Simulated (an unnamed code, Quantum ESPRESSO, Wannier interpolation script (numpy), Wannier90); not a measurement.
# Turning the moments of 2H MnSe2 monolayer, part 2 of 2

The moments of 2H MnSe2 monolayer are set along different axes. Does the Hall vector follow them, and does its size change?

unnamed code; PBE, plane waves, spinors with spin–orbit coupling; Wannier interpolation.

So far. Step 7 (Sums over the zone): On the meshes from coarse to fine the spin Hall component z:xy at 100 K reads 0.000, 0.003 and 0.003 (hbar/e) e²/h. The value is small.

**8. Self-consistent run, the unnamed code**

Level of this step: PBE plane-wave DFT on spinors with spin-orbit coupling, norm-conserving fully relativistic potentials (unnamed code).

The moments are set along another axis, and the chain is run anew.

Starting order: parallel moments, majority spin along (1.00, 0.00, 0.00).

Input file input.yaml:

```yaml
crystal:
  lattice:
    - [3.3524532621, 0.0, 0.0]
    - [-1.676226631, 2.90330969, 0.0]
    - [0.0, 0.0, 16.35]
  atoms:
    - { symbol: Mn, position: [0.0, 0.0, 0.5], spin: 4.0, spin_axis: [1.0, 0.0, 0.0] }
    - { symbol: Se, position: [0.3333333333, 0.6666666667, 0.5928281944] }
    - { symbol: Se, position: [0.3333333333, 0.6666666667, 0.4071718056] }
kpoints:
  mp_grid: { grid: [7, 7, 1] }
  band_path:
    path:
      - [0.0, 0.0, 0.0]
      - [0.5, 0.0, 0.0]
      - [0.3333333333, 0.3333333333, 0.0]
      - [0.0, 0.0, 0.0]
    npoints: 15
scf:
  occupations: { method: fermi_dirac, width: 0.05 }
  n_extra_bands: 11
  max_iter: 120
hamiltonian:
  xc: pbe
  pseudopotentials: { kind: nc_fr }
magnetization:
  noncollinear: true
  spin_orbit: true
basis:
  ecutwfc: 1040.0
output:
  write_bands: true
  eigenvalues: true
checkpoint:
  write: ck
```

Started as:

```console
$ dft run input.yaml --threads 4 --pin off --max-ram 10240MiB --backend cpu --events-out ev --progress --plain --runs-dir out
```

Numbers of over 12 decimals in the logs are rounded to 6 here.

Output:

```text
[...]
Crystal: 3 atoms, lattice volume = 159.138 Å³
Basis set: ecut = 1040 eV, 12139 PW (Γ)
Bands: 58, of which v1, the nominal top of the filled ones, is band 47 counted from 1 (46 counted from 0)
Symmetry: 2 space group operations + 2 with time reversal
[...]
k-points: 16 of 49 (time reversal used)
[...]
k-point 0: bands = [... 43 lower, -0.0641, -0.0593, 1.6487, 2.6075, 2.6080, 2.7265, 2.7269, 3.1926, ... 7 higher]
  k-point 1: bands = [... 43 lower, -0.1853, -0.1614, 1.4591, 1.5205, 1.7604, 2.1256, 2.5362, 2.8176, ... 7 higher]
  k-point 2: bands = [... 43 lower, -0.4272, -0.3930, 0.3754, 1.0980, 1.1715, 1.6208, 2.6898, 2.7178, ... 7 higher]
  k-point 15: bands = [... 43 lower, -0.7840, -0.3184, -0.0614, 0.4119, 1.1553, 1.7570, 2.5021, 2.5647, ... 7 higher]
[key lines of the parts left out:]
SCF converged after 17 iterations
Magnetization: |M| = 2.2631 μB,  M = (+2.2631, -0.0000, -0.0000) μB
Free energy (F): -9561.161322 eV
Fermi energy:    1.157025 eV
```

Run time: 1.8 min. Hardware: 4 threads of Arm Neoverse V2, shared host; peak memory 2.5 GiB; 7.1 min of CPU time.

Read from the output:

| Quantity | Value |
| --- | --- |
| Fermi energy | 1.157 eV |
| magnetization | 2.263 μB |

The run ends ferromagnetic, in the typed pattern.

**9. Overlaps and projections**

The Wannier step is made anew for this run.

Trial orbitals: Mn 4s, Mn 3d, Se 4s and Se 4p (28 spinor functions). The windows are counted from the Fermi energy of the run before: outer to 10.9 eV above it, frozen to 3.0 eV.

input.yaml, the sections that differ from step 8:

```yaml
kpoints:
  mp_grid: { grid: [7, 7, 1] }
checkpoint:
  read: ck
  post_process_only: true
output:
  wannier:
    kmesh: [5, 5, 1]
    projections:
      - { species: Mn, l: s, shell: 4 }
      - { species: Mn, l: d, shell: 3 }
      - { species: Se, l: s, shell: 4 }
      - { species: Se, l: p, shell: 4 }
    seedname: w
    disentanglement: { window: [-13.88, 12.01], frozen_window: [-13.88, 4.16] }
# crystal, scf, hamiltonian, magnetization, basis: as in step 8
```

Output:

```text
[...]
Crystal: 3 atoms, lattice volume = 159.138 Å³
Basis set: ecut = 1040 eV, 12139 PW (Γ)
Bands: 58, of which v1, the nominal top of the filled ones, is band 47 counted from 1 (46 counted from 0)
Symmetry: 2 space group operations + 2 with time reversal
[...]
k-points: 16 of 49 (time reversal used)
Projection manifold: j_resolved (fully-relativistic pseudo-atomic orbitals)
[...]
--- Band table (eV; the first three rows and the last of 16) ---
  k-point 0: bands = [... 43 lower, -0.0641, -0.0593, 1.6487, 2.6075, 2.6080, 2.7265, 2.7269, 3.1926, ... 7 higher]
  k-point 1: bands = [... 43 lower, -0.1853, -0.1614, 1.4591, 1.5205, 1.7604, 2.1256, 2.5362, 2.8176, ... 7 higher]
  k-point 2: bands = [... 43 lower, -0.4272, -0.3930, 0.3754, 1.0980, 1.1715, 1.6208, 2.6898, 2.7178, ... 7 higher]
  k-point 15: bands = [... 43 lower, -0.7840, -0.3184, -0.0614, 0.4119, 1.1553, 1.7570, 2.5021, 2.5647, ... 7 higher]
[key lines of the parts left out:]
Magnetization: |M| = 2.2631 μB,  M = (+2.2631, -0.0000, -0.0000) μB
Free energy (F): -9561.161322 eV
Fermi energy:    1.157025 eV
```

The job ended after 99 s (4 threads; peak memory 2 GiB).

The run warns that some states missed the solver's threshold; the test on the path below shows whether that reached the model.

The run wrote the overlaps, projections and energies for the next step.

**10. Interpolation on dense meshes**

The script again builds its own model from the overlaps and sums it.

Input file berry.in:

```
seed = w
model = projections
fermi_energy = 1.15703
temperature = 100
threads = 4
electrons = 19
moments = 2.388 -0.000 -0.000  -0.092 0.000 0.000  -0.092 0.000 0.000
meshes = 55 55 1  120 120 1  180 180 1
reduce_mesh = true
outer_window = -13.88 11.99
frozen_window = -13.88 4.16
subspace_iterations = 15
spread_steps = 150
start = atomic
broadening = 0.1
plane = -0.5 -0.5 -0.0  1 0 0  0 1 0
plane_points = 61
node_window = 0.2
node_mesh = 14
tight_binding_limit = true
bands_file = bands.tsv
path = 0 0 0  0.5 -0 0  0.33333333 0.33333333 0  0 0 0
check_window = 1.5
```

Started as:

```console
$ python berry.py berry.in
```

Output:

```text
Wannier interpolation of Berry-phase quantities

 bands 76, functions 28, k-points 25 (5 5 1), neighbours 8
 states in the outer window: 44 to 47; frozen: 26 to 26
 subspace: Omega_I = 31.6671 A^2 after 15 iterations; least singular value of the projections 3.10e-01; spread descent 150 steps; share on the trial orbitals 0.9816
 total spread 38.5958 A^2
   n      centre (A)                     spread (A^2)
   1    0.0000    0.0100    8.1750     4.0272
   2    0.0000    0.0100    8.1750     4.0272
   3    0.0000    0.0042    8.1750     0.8274
   4    0.0000    0.0042    8.1750     0.8274
   5    0.0000   -0.0074    8.1750     0.7302
   6    0.0000   -0.0074    8.1750     0.7302
[...]
sums are averaged over 4 operations of the point group (2 with time reversal)
 Fermi level of the model for 19 electrons at 100 K: 1.1554 eV (-2 meV from the typed one)

 bands on the path within 1.5 eV of the Fermi level: miss against the run's own, r.m.s. 17.5 meV, largest 67 meV (546 levels)
 model ready after 4 s

 anomalous Hall conductivity at the Fermi level (S/cm)
   mesh            T = 0: yz          zx          xy    |  T: yz          zx          xy       seconds   points summed
   55   55    1          1.4         0.0         0.0  |         1.5         0.0         0.0       1.0      3025
  120  120    1          1.5         0.0         0.0  |         1.6         0.0         0.0       1.3      3925
  180  180    1          1.5         0.0         0.0  |         1.6         0.0         0.0       2.7      8575
 mesh 55 55 1: spin Hall z:xy x:yz y:zx    -230.1      -0.8      -8.5; orbital     332.1    -125.9      46.7; Nernst  -0.001   0.000   0.000
 mesh 120 120 1: spin Hall z:xy x:yz y:zx    -245.8      -0.8      -7.9; orbital     328.2    -125.4      47.1; Nernst   0.000   0.000   0.000
 mesh 180 180 1: spin Hall z:xy x:yz y:zx    -236.1      -0.8      -8.5; orbital     328.3    -125.4      48.0; Nernst   0.000   0.000   0.000
 without the off-diagonal position elements, mesh 120 120 1, at T:         3.1         0.0         0.0
 largest part removed by the averaging on the shifted mesh 55 55 1 (noise of model and mesh): ahc 3, shc 100, ohc 6

 at the Fermi level, T = 100 K: states below 19.000, density of states 2.628 /eV a cell
[...]
plasma energies xx yy zz (eV):    2.169    2.165    0.000
 spin moment of the model (muB):    2.276    0.000    0.000
 orbital moment about the atoms (muB):   0.0001   0.0000   0.0000
 spin Hall conductivity ((hbar/e) S/cm); rows current, columns field
   x         0.0        0.0        0.0
             0.0        0.0       -0.8
             0.0       12.6        0.0
   y         0.0        0.0       -1.4
             0.0        0.0        0.0
            -8.5        0.0        0.0
   z         0.0     -236.1        0.0
           153.3        0.0        0.0
             0.0        0.0        0.0
 orbital (atom-centred) Hall conductivity ((hbar/e) S/cm); rows current, columns field
   x         0.0        0.0        0.0
             0.0        0.0     -125.4
             0.0      -45.4        0.0
   y         0.0        0.0      126.3
             0.0        0.0        0.0
            48.0        0.0        0.0
   z         0.0      328.3        0.0
          -333.6        0.0        0.0
             0.0        0.0        0.0
 Berry curvature dipole D_ab:   0.0000   0.0000  -0.0082   0.0000   0.0000   0.0000   0.0000   0.0000   0.0000

[...]
curvature map on 61 x 61 points: largest |Omega| x y z (A^2)        0.7        1.2       23.1

 touching points of neighbouring bands within 0.2 eV: 0 found (0 s; the search isn't exhaustive)
    k (fractional)              lower band  E-EF (eV)  Chern number

 done after 12 s
```

Wall time 12 s (4 threads); peak memory 0.15 GiB.

The model follows the run's bands within 1.5 eV of the Fermi energy to 17 meV r.m.s. and 67 meV at worst, inside the 50 and 400 meV that were set as limits.

The magnetic point group allows no Hall current in the plane, so the Hall and Nernst sums vanish at every filling.

**11. Trends**

| run | Hall conductance, xy (e²/h) | miss along the path near the Fermi energy, r.m.s. (eV) | core-minutes |
| --- | --- | --- | --- |
| spin along (0.00, 0.00, 1.00) | -0.149 | 0.0159 | – |
| spin along (1.00, 0.00, 0.00) | 0 | 0.0175 | 15 |

**12. What came out**

```
Hall conductance, xy, spin along (0.00, 0.00, 1.00) : -0.149 e²/h
Hall conductance, xy, spin along (1.00, 0.00, 0.00) : 0 e²/h
```

The sheet's Hall conductance is -0.149 e²/h with the spin along the normal and 0 e²/h with it in the plane, where the symmetry of this direction forbids it at every filling. In doubt for spin along (0.00, 0.00, 1.00): the spin Hall value (on the coarsest mesh the averaging over the point group removed a part that isn't small against it). Some of the Wannier steps also ran the program's own minimisation, which isn't used in the sums. The free energy is lowest for spin along (1.00, 0.00, 0.00), by 1.6 meV a cell; on these meshes that difference is a rough guide at best. Only the intrinsic part is computed; wherever there are carriers, scattering adds side-jump and skew parts of either sign. The typed magnetic state was kept; it was not shown to be the lowest, and a real sample may order otherwise.

[Logs and program files are shortened in this print: banners, set-up blocks, solver, clock and traceback lines can be left out without a mark of their own.]

[Logs are printed without paths, hosts, clocks, repeated set-up lines and the standing remarks that a program may print on its own settings, such as how far it seeks lower states.]

[Hosts, paths, dates, database ids (printed as entryN), source tags and the programs' standing remarks are cut or masked in the printed files.]

[Where a cell is said to come from a database of computed structures, the database is the Materials Project.]

[Lattice constants of own cells that a recipe calls measured were typed without a cited source.]

[This study's Quantum ESPRESSO runs used version 7.5.]
